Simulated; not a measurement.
# Be20Pd3Au (Au on 25 % of the Pd sites, one arrangement): spectral function in the small cell's zone, part 2 of 3

Wanted: the spectral function A(k,E) of Be20Pd3Au (Au on 25 % of the Pd sites, one arrangement) along the parent's path. Spin–orbit coupling is left out of the bands unless a step names it.

DFT, r2SCAN, plane-wave PAW, default files, scalar-relativistic.

So far: Set-up; Relaxation.

The structure was built from a prototype and need not be the compound's stable phase.

### Step 3. Effective bands

The supercell folds the bands of 4 small cells together. Projecting each state on the small cell's wave vectors undoes that and gives the initial-state part of what angle-resolved photoemission maps, without matrix elements.

Input file input.yaml:

```yaml
crystal:
  lattice:
    - [6.0061249545, 0.0, 0.0]
    - [0.0, 6.0061249545, 0.0]
    - [0.0, 0.0, 6.0061249545]
  atoms:
    - { symbol: Pd, position: [0.0, 0.0, 0.0] }
    - { symbol: Au, position: [0.5, 0.5, 0.0] }
    - { symbol: Pd, position: [0.5, 0.0, 0.5] }
    - { symbol: Pd, position: [0.0, 0.5, 0.5] }
    - { symbol: Be, position: [0.3735989795, 0.3735989795, 0.3779707979] }
    - { symbol: Be, position: [0.8754122878, 0.8754122878, 0.3754122878] }
    - { symbol: Be, position: [0.8779707979, 0.3735989795, 0.8735989795] }
    - { symbol: Be, position: [0.3735989795, 0.8779707979, 0.8735989795] }
    - { symbol: Be, position: [0.3735989795, 0.6264010205, 0.6220292021] }
    - { symbol: Be, position: [0.8754122878, 0.1245877122, 0.6245877122] }
    - { symbol: Be, position: [0.8779707979, 0.6264010205, 0.1264010205] }
    - { symbol: Be, position: [0.3735989795, 0.1220292021, 0.1264010205] }
    - { symbol: Be, position: [0.6264010205, 0.6264010205, 0.3779707979] }
    - { symbol: Be, position: [0.1245877122, 0.1245877122, 0.3754122878] }
    - { symbol: Be, position: [0.1220292021, 0.6264010205, 0.8735989795] }
    - { symbol: Be, position: [0.6264010205, 0.1220292021, 0.8735989795] }
    - { symbol: Be, position: [0.6264010205, 0.3735989795, 0.6220292021] }
    - { symbol: Be, position: [0.1245877122, 0.8754122878, 0.6245877122] }
    - { symbol: Be, position: [0.1220292021, 0.3735989795, 0.1264010205] }
    - { symbol: Be, position: [0.6264010205, 0.8779707979, 0.1264010205] }
    - { symbol: Be, position: [0.7544423917, 0.7544423917, 0.7455576083] }
    - { symbol: Be, position: [0.2455576083, 0.2455576083, 0.7455576083] }
    - { symbol: Be, position: [0.2455576083, 0.7544423917, 0.2544423917] }
    - { symbol: Be, position: [0.7544423917, 0.2455576083, 0.2544423917] }
kpoints:
  mp_grid: { grid: [6, 6, 6] }
scf:
  occupations: { method: fermi_dirac, width: 0.05 }
  n_extra_bands: 25
hamiltonian:
  xc: r2scan
  pseudopotentials: { kind: paw }
output:
  forces: true
  stress: true
  efg: { contact_densities: true }
  dos:
    projected:
      site_lists:
        Pd1: [0, 2, 3]
        Au2: [1]
        Be5: [4, 6, 7, 8, 10, 11, 12, 14, 15, 16, 18, 19]
        Be6: [5, 9, 13, 17]
        Be21: [20, 21, 22, 23]
    de: 0.05
    e_range: [-30, 12]
    method: { smearing: { sigma: 0.1, scheme: gaussian } }
  eigenstates:
    kpoints:
      - [0.0, 0.0, 0.0]
      - [0.0, 0.0, -0.1]
      - [0.0, 0.0, -0.2]
      - [0.0, 0.0, -0.3]
      - [0.0, 0.0, -0.4]
      - [0.0, 0.0, -0.5]
      # [... 32 more points ...]
      - [0.25, 0.0, 0.0]
      - [0.125, 0.0, 0.0]
    e_range: [-9.0, 4.0]
    unfold: { supercell_matrix: [[-1, 1, 1], [1, -1, 1], [1, 1, -1]] }
```

On the command line:

```
$ dft run input.yaml --threads 4 --pin off --max-ram 12288MiB --backend cpu --events-out ev --progress --plain --runs-dir out
```

Numbers of over 12 decimals in the logs are rounded to 6 here.

The log of the run:

```text
[...]
Pd, Au: output.efg is read without spin–orbit coupling, which moves field gradients at and beside such atoms by some per cent and up to a factor of two; PAW files take it under magnetization.noncollinear and magnetization.spin_orbit
[...]
Crystal: 24 atoms, lattice volume = 216.662 Å³
Basis set: ecut = 500 eV, 5449 PW (Γ), exchange–correlation on 180×180×180 points (64 copies of the dense FFT grid, shifted against one another)
Bands: 82, of which v1, the nominal top of the filled ones, is band 57 counted from 1 (56 counted from 0)
Symmetry: 24 space group operations
[...]
k-points: 20 of 216 (time reversal used)
[...]
SCF iter   1: F=—  HF=-35993.826769 eV  |F-HF|=—  |Δ(HF+E_count)|=         —  Δρ=7.72e-3  dr2=1.40e-1  dr2_τ=5.84e-1  ethr=1.77e-3  ⟨swp⟩=8.8  Hψ=9331  notcnv=0  defer=181
[...]
SCF iter   8: F=-35994.041004 eV  HF=-35994.041004 eV  |F-HF|=2.28e-8  |Δ(HF+E_count)|=   1.45e-7  Δρ=3.11e-6  dr2=3.55e-8  dr2_τ=9.09e-10  ethr=8.85e-11  ⟨swp⟩=14.2  Hψ=9022  notcnv=0
SCF 1 converged in 8 iterations: F = -35994.041004 eV  dr2 = 3.55e-8
[...]
NSCF: frozen V_eff on 40 k-points
SCF converged after 8 iterations
Free energy (F): -35994.041004 eV
[...]
Internal energy: -35994.013640 eV  (E = F + TS)
E sigma→0 (E₀):  -35994.027322 eV
Entropy (-TS):   -0.027364 eV (-1.140 meV/atom)
Fermi energy:    11.828492 eV
[...]
--- Forces (eV/Å), atoms counted from 1 ---
  atom   1  Pd    -0.00000000    -0.00000000    -0.00000000
  atom   2  Au    -0.00000000     0.00000000     0.00000000
  atom   3  Pd    -0.00000000     0.00000000    -0.00000000
  atom   4  Pd    -0.00000000     0.00000000    -0.00000000
  atom   5  Be    -0.03944531    -0.03944531     0.01977205
  atom   6  Be    -0.03609168    -0.03609168    -0.03609168
  atom   7  Be     0.01977205    -0.03944531    -0.03944531
  atom   8  Be    -0.03944531     0.01977205    -0.03944531
  atom   9  Be    -0.03944531     0.03944531    -0.01977205
  atom  10  Be    -0.03609168     0.03609168     0.03609168
  atom  11  Be     0.01977205     0.03944531     0.03944531
  atom  12  Be    -0.03944531    -0.01977205     0.03944531
  atom  13  Be     0.03944531     0.03944531     0.01977205
  atom  14  Be     0.03609168     0.03609168    -0.03609168
  atom  15  Be    -0.01977205     0.03944531    -0.03944531
  atom  16  Be     0.03944531    -0.01977205    -0.03944531
  atom  17  Be     0.03944531    -0.03944531    -0.01977205
  atom  18  Be     0.03609168    -0.03609168     0.03609168
  atom  19  Be    -0.01977205    -0.03944531     0.03944531
  atom  20  Be     0.03944531     0.01977205     0.03944531
  atom  21  Be     0.02401002     0.02401002    -0.02401002
  atom  22  Be    -0.02401002    -0.02401002    -0.02401002
  atom  23  Be    -0.02401002     0.02401002     0.02401002
  atom  24  Be     0.02401002    -0.02401002     0.02401002
  max |Σ_I F_I| component: 1.18e-16 eV/Å
--- Stress (GPa, compression-positive) ---
       -0.115421       0.000000       0.000000
       -0.000000      -0.115421       0.000000
        0.000000      -0.000000      -0.115421
  P = ⅓ Tr σ = -0.1154 GPa (-1.154 kbar)
--- PAW observables at the nuclei: V_zz in 10²¹ V/m², potentials from the cell's mean, atoms counted from 1 ---
  atom   1  Pd V_zz =    +0.368481   η = 0.0000   by run symmetry: allowed
            electrostatic potential = -7245.021205 V   contact ρ = 865090.162695 e/Å³
  atom   2  Au V_zz =    +0.000000   η = 0.0000   by run symmetry: forbidden
            electrostatic potential = -16449.348594 V   contact ρ = 13073034.543399 e/Å³
  atom   3  Pd V_zz =    +0.368481   η = 0.0000   by run symmetry: allowed
            electrostatic potential = -7245.021205 V   contact ρ = 865090.162695 e/Å³
  atom   4  Pd V_zz =    +0.368481   η = 0.0000   by run symmetry: allowed
            electrostatic potential = -7245.021205 V   contact ρ = 865090.162695 e/Å³
  atom   5  Be V_zz =    -0.355121   η = 0.3905   by run symmetry: allowed
            electrostatic potential = -246.979332 V   contact ρ = 237.866975 e/Å³
  atom   6  Be V_zz =    -0.316218   η = 0.0000   by run symmetry: allowed
            electrostatic potential = -247.149777 V   contact ρ = 237.889040 e/Å³
  atom   7  Be V_zz =    -0.355121   η = 0.3905   by run symmetry: allowed
            electrostatic potential = -246.979332 V   contact ρ = 237.866975 e/Å³
  atom   8  Be V_zz =    -0.355121   η = 0.3905   by run symmetry: allowed
            electrostatic potential = -246.979332 V   contact ρ = 237.866975 e/Å³
  atom   9  Be V_zz =    -0.355121   η = 0.3905   by run symmetry: allowed
            electrostatic potential = -246.979332 V   contact ρ = 237.866975 e/Å³
  atom  10  Be V_zz =    -0.316218   η = 0.0000   by run symmetry: allowed
            electrostatic potential = -247.149777 V   contact ρ = 237.889040 e/Å³
  atom  11  Be V_zz =    -0.355121   η = 0.3905   by run symmetry: allowed
            electrostatic potential = -246.979332 V   contact ρ = 237.866975 e/Å³
  atom  12  Be V_zz =    -0.355121   η = 0.3905   by run symmetry: allowed
            electrostatic potential = -246.979332 V   contact ρ = 237.866975 e/Å³
  atom  13  Be V_zz =    -0.355121   η = 0.3905   by run symmetry: allowed
            electrostatic potential = -246.979332 V   contact ρ = 237.866975 e/Å³
  atom  14  Be V_zz =    -0.316218   η = 0.0000   by run symmetry: allowed
            electrostatic potential = -247.149777 V   contact ρ = 237.889040 e/Å³
  atom  15  Be V_zz =    -0.355121   η = 0.3905   by run symmetry: allowed
            electrostatic potential = -246.979332 V   contact ρ = 237.866975 e/Å³
  atom  16  Be V_zz =    -0.355121   η = 0.3905   by run symmetry: allowed
            electrostatic potential = -246.979332 V   contact ρ = 237.866975 e/Å³
  atom  17  Be V_zz =    -0.355121   η = 0.3905   by run symmetry: allowed
            electrostatic potential = -246.979332 V   contact ρ = 237.866975 e/Å³
  atom  18  Be V_zz =    -0.316218   η = 0.0000   by run symmetry: allowed
            electrostatic potential = -247.149777 V   contact ρ = 237.889040 e/Å³
  atom  19  Be V_zz =    -0.355121   η = 0.3905   by run symmetry: allowed
            electrostatic potential = -246.979332 V   contact ρ = 237.866975 e/Å³
  atom  20  Be V_zz =    -0.355121   η = 0.3905   by run symmetry: allowed
            electrostatic potential = -246.979332 V   contact ρ = 237.866975 e/Å³
  atom  21  Be V_zz =    +0.099248   η = 0.0000   by run symmetry: allowed
            electrostatic potential = -245.089299 V   contact ρ = 237.296413 e/Å³
  atom  22  Be V_zz =    +0.099248   η = 0.0000   by run symmetry: allowed
            electrostatic potential = -245.089299 V   contact ρ = 237.296413 e/Å³
  atom  23  Be V_zz =    +0.099248   η = 0.0000   by run symmetry: allowed
            electrostatic potential = -245.089299 V   contact ρ = 237.296413 e/Å³
  atom  24  Be V_zz =    +0.099248   η = 0.0000   by run symmetry: allowed
            electrostatic potential = -245.089299 V   contact ρ = 237.296413 e/Å³
--- Band table (eV; the first three rows and the last of 20) ---
  k-point 0: bands = [... 53 lower, 11.2585, 11.2585, 11.2585, 11.4482, 11.4482, 11.4482, 14.7791, 14.8810, ... 21 higher]
  k-point 1: bands = [... 53 lower, 11.0371, 11.0371, 11.2807, 11.4196, 11.4196, 11.4253, 14.0064, 15.1507, ... 21 higher]
  k-point 2: bands = [... 53 lower, 10.7264, 10.8365, 10.9424, 11.5646, 11.6401, 11.6401, 12.5705, 15.8828, ... 21 higher]
  k-point 19: bands = [... 53 lower, 10.1713, 10.1713, 10.1713, 13.6458, 13.6458, 13.6458, 13.6942, 13.6942, ... 21 higher]
```

Elapsed: 34 s, on 4 threads of Intel Xeon Platinum 8488C (Sapphire Rapids), shared host; peak memory 1.6 GiB; 2.1 min of CPU time.

Numbers from this step:

```yaml
pressure: -0.1154 GPa
zero_of_energy: Fermi level
share_of_occupied_states_in_no_projected_shell: 0.2011 of the occupied states in the window
dos_at_the_fermi_level: 3.387 states/eV/cell
```

A(k,E), total over k along the path and E. Zero: Fermi level.

Ten even steps from '0' (0.01 eV⁻¹) to '9' (4.33 eV⁻¹), each cell a mean:
```
360000000011222233201122124200
930000000001122379732110120000
110000000002311111253112200000
010000000001210100013454200000
001000000001022100000000020000
001000000120001000000000001000
100210001100002211100000001200
851012222000011157641000002222
134100000000010231225200011100
003300000110200300111453120020
000510222124214000020013200012
000173100012242000002212410000
001245101331210000000121232210
332114556444223333331001124344
221124895432332222113555446779
333234444444333333445444433334
123432112233444311222233321121
876532222211113578753111122232
111221001111243211122222222210
111124333333321111112111124433
000001233443210000000200025433
000000122322000000000023441222
```
Columns: k along the path (Å⁻¹) from 0 to 4.69 (not evenly spaced); rows upwards: E (eV) from -8.7 to 3.7.

Peaks of A(k,E) at the labelled points: for each region the eleven nearest the zero at most, each over 6 % of that point's highest, and the highest may be left out; weight and spread sum the levels within three half widths or 0.3 eV, so near peaks share levels. Peaks of the spectral function, the first 40 of 59 rows:

```
point  weight on  E (eV)  A (1/eV)  weight near the peak  rms spread of levels (eV)
    Γ      total   -7.36     0.931                 0.477                      0.177
    Γ      total    -6.2     6.267                 2.942                      0.009
    Γ      total   -4.84     3.274                 1.541                      0.039
    Γ      total   -3.92     2.231                 0.993                      0.005
    Γ      total   -0.38     5.534                 2.992                      0.078
    Γ      total    3.04     7.852                 3.973                      0.044
    X      total   -8.68     1.964                 0.984                      0.055
    X      total   -7.78     2.352                 1.841                      0.211
    X      total   -7.36     2.175                 1.841                      0.211
    X      total   -6.18     1.617                 0.686                       0.01
    X      total   -5.32     1.197                 1.158                      0.207
    X      total   -4.86     3.241                 2.153                      0.175
    X      total   -4.36     5.883                 3.997                      0.136
    X      total    -2.4     1.972                 0.993                      0.053
    X      total   -0.56     1.882                 1.003                      0.078
    U      total    -7.3     1.652                 1.246                      0.181
    U      total   -6.58     0.995                 0.454                      0.128
    U      total   -6.32     0.766                 0.716                      0.275
    U      total   -5.76     1.537                 1.053                      0.213
    U      total   -5.16     2.066                 1.797                      0.256
    U      total   -4.72     1.987                 1.598                      0.218
    U      total   -4.22     2.352                 1.725                      0.187
    U      total    -3.9     2.275                 1.782                      0.201
    U      total   -3.24     1.873                  1.13                      0.163
    U      total   -1.94     1.946                 0.999                      0.059
    U      total    0.58     2.124                  0.99                          0
    K      total    -7.3     1.652                 1.246                      0.181
    K      total   -6.58     0.995                 0.454                      0.128
    K      total   -6.32     0.766                 0.716                      0.275
    K      total   -5.76     1.537                 1.053                      0.213
    K      total   -5.16     2.066                 1.797                      0.256
    K      total   -4.72     1.987                 1.598                      0.218
    K      total   -4.22     2.352                 1.725                      0.187
    K      total    -3.9     2.275                 1.782                      0.201
    K      total   -3.24     1.873                  1.13                      0.163
    K      total   -1.94     1.946                 0.999                      0.059
    K      total    0.58     2.124                  0.99                          0
    L      total    -8.6     2.145                     1                      0.011
    L      total    -7.1      1.28                   0.5                          0
    L      total   -6.62     1.789                  0.75                          0
```

The DOS has structure finer than the step of the table below, so its rows give means over 0.5 eV, whole bins alone (the curve runs from -13.3 to 7.42 eV). Peaks (eV: height): total -7.17: 16.0, -4.88: 19.5, -4.38: 20.3, -2.98: 14.3; Pd 4d -5.97: 6.36, -4.88: 15.3, -4.38: 16.1; Be 2s -8.28: 4.18, -7.88: 4.61, -7.17: 5.32, -2.98: 4.84; Be 2p* -1.77: 5.60, 3.73: 6.63, 5.33: 5.42, 6.42: 9.27; Au 5d -7.58: 4.77, -7.17: 7.89, -6.58: 5.34, -5.97: 2.72.

* holds the states left over by the projection beside any projected weight of its own, shared among the starred shells. Table of DOS by E, zero at the Fermi level; means over each step; 7 of 9 lines; values in states/eV/cell:

```
E (eV)   total    Pd 4d   Be 2s   Be 2p*    Au 5d   Pd 5p*    Au 6s
 -12.5       0        0       0        0        0        0        0
 -12.0  8.2e-4        0  7.1e-4        0        0        0   8.9e-5
 -11.5   0.444   2.8e-4   0.379  0.00396   5.2e-5   9.3e-4   0.0506
 -11.0    1.47  0.00406    1.22   0.0158  0.00146  0.00538    0.206
 -10.5    1.88   0.0173    1.50   0.0250  0.00421  0.00923    0.313
 -10.0    2.12   0.0379    1.78   0.0389   0.0177   0.0123    0.205
  -9.5    2.66   0.0707    2.28   0.0605   0.0538   0.0181    0.141
  -9.0    3.81    0.193    3.07    0.108    0.209   0.0273    0.158
  -8.5    4.72    0.320    3.51    0.136    0.555   0.0357    0.136
  -8.0    6.36    0.549    3.81    0.198     1.60   0.0470    0.130
  -7.5    10.1     1.12    4.12    0.362     4.30   0.0688   0.0923
  -7.0    8.25     1.41    2.79    0.351     3.59   0.0593   0.0248
  -6.5    9.70     2.79    2.86    0.663     3.14    0.105    0.103
  -6.0    10.3     4.82    2.40    0.748     1.96    0.118    0.207
  -5.5    12.2     6.55    2.64     1.09     1.30    0.170    0.351
  -5.0    16.3     11.8    1.70     1.19     1.10    0.183    0.306
  -4.5    15.2     11.7    1.46     1.37    0.269    0.209   0.0925
  -4.0    9.07     4.69    2.02     1.75    0.174    0.267   0.0822
  -3.5    7.74     3.29    2.51     1.32    0.301    0.204   0.0473
  -3.0    11.0     3.61    3.70     2.78    0.327    0.421   0.0532
  -2.5    7.26     1.62    2.13     2.76    0.132    0.417   0.0559
  -2.0    7.61     1.02    1.61     3.98    0.111    0.599   0.0844
  -1.5    6.64    0.607    1.07     4.03   0.0813    0.605   0.0512
  -1.0    2.76    0.206   0.345     1.80   0.0326    0.270   0.0195
  -0.5    2.76    0.313   0.477     1.59   0.0499    0.239  0.00975
   0.0    3.07    0.456   0.841     1.41   0.0694    0.211   0.0126
   0.5    2.94    0.299   0.552     1.69   0.0487    0.253   0.0150
   1.0    3.65    0.308   0.551     2.27   0.0537    0.341   0.0140
   1.5    3.56    0.229   0.539     2.28   0.0448    0.342   0.0118
   2.0    2.92    0.212   0.796     1.55   0.0436    0.232  0.00888
   2.5    3.35    0.159   0.996     1.77   0.0337    0.266   0.0346
   3.0    5.34    0.181    1.45     2.99   0.0342    0.450   0.0865
   3.5    7.07    0.217    1.86     4.02   0.0405    0.604    0.123
   4.0    8.29    0.225    1.84     5.09   0.0494    0.764   0.0673
   4.5    5.28    0.108    1.08     3.34   0.0243    0.501   0.0696
   5.0    6.85    0.170    2.37     3.47   0.0444    0.521    0.100
   5.5    8.02    0.133    2.02     4.81   0.0373    0.722   0.0558
   6.0    6.79    0.102    1.51     4.27   0.0253    0.642   0.0226
   6.5    10.8    0.109    1.63     7.50   0.0283     1.13   0.0444
   7.0    6.85   0.0552   0.947     4.84   0.0152    0.727   0.0190
```

Sums over each group's atoms; a table of it gives point samples, which can step over narrow peaks. The DOS of the group by E, zero at the Fermi level; values in states/eV:

```
E (eV)  Pd1: Pd 4d  Be5: Be 2s  Au2: Au 5d  Be6: Be 2s  Be21: Be 2s  Au2: Au 6s  Pd1: Pd 5s
   -12           0      4.8e-5           0      1.2e-5       1.4e-5      9.3e-6      1.9e-6
   -11     0.00405       0.967     0.00139       0.200        0.279       0.233      0.0260
   -10      0.0354       0.947      0.0167       0.453        0.330       0.186      0.0247
    -9       0.204        2.17       0.217       0.657        0.495       0.168      0.0313
    -8       0.481        2.23        1.40       0.643        0.472       0.128     0.00642
    -7        1.04        1.05        3.45       0.251        0.750      0.0107     0.00122
    -6        5.34        1.68        2.34       0.321        0.558       0.129     0.00181
    -5        12.0        1.33        1.11       0.163        0.128       0.370     0.00146
    -4        3.71        1.21       0.158       0.503        0.126      0.0893      4.5e-4
    -3        3.87        2.65       0.386       0.766        0.736      0.0584     0.00179
    -2       0.932       0.829       0.103       0.316        0.235      0.0854     0.00119
    -1       0.169       0.171      0.0269      0.0597       0.0513      0.0165      1.9e-4
     0       0.504       0.291      0.0761      0.0846        0.551      0.0134      1.8e-4
     1       0.339       0.262      0.0594      0.0815        0.249      0.0175      2.2e-4
     2       0.227       0.650      0.0445       0.201       0.0418     0.00957      8.1e-5
     3       0.189       0.712      0.0340       0.219        0.607      0.0680      9.6e-5
     4       0.212       0.913      0.0477       0.294        0.537      0.0586      4.0e-4
     5       0.167        1.48      0.0428       0.506        0.274       0.119      3.6e-4
     6       0.107       0.975      0.0267       0.316        0.266      0.0272      2.6e-4
     7      0.0552       0.525      0.0151       0.140        0.380      0.0213      4.5e-4
```

(Part 2 of 3 ends here.)

[Logs are printed without paths, hosts, clocks, repeated set-up lines and the standing remarks that a program may print on its own settings, such as how far it seeks lower states.]

[Hosts, paths, dates, database ids (printed as entryN), source tags and the programs' standing remarks are cut or masked in the printed files.]

[Maps of the electrostatic potential energy from the program leave out the sawtooth potential of an applied field or a dipole correction, so their vacuum need not be flat; work functions include it.]
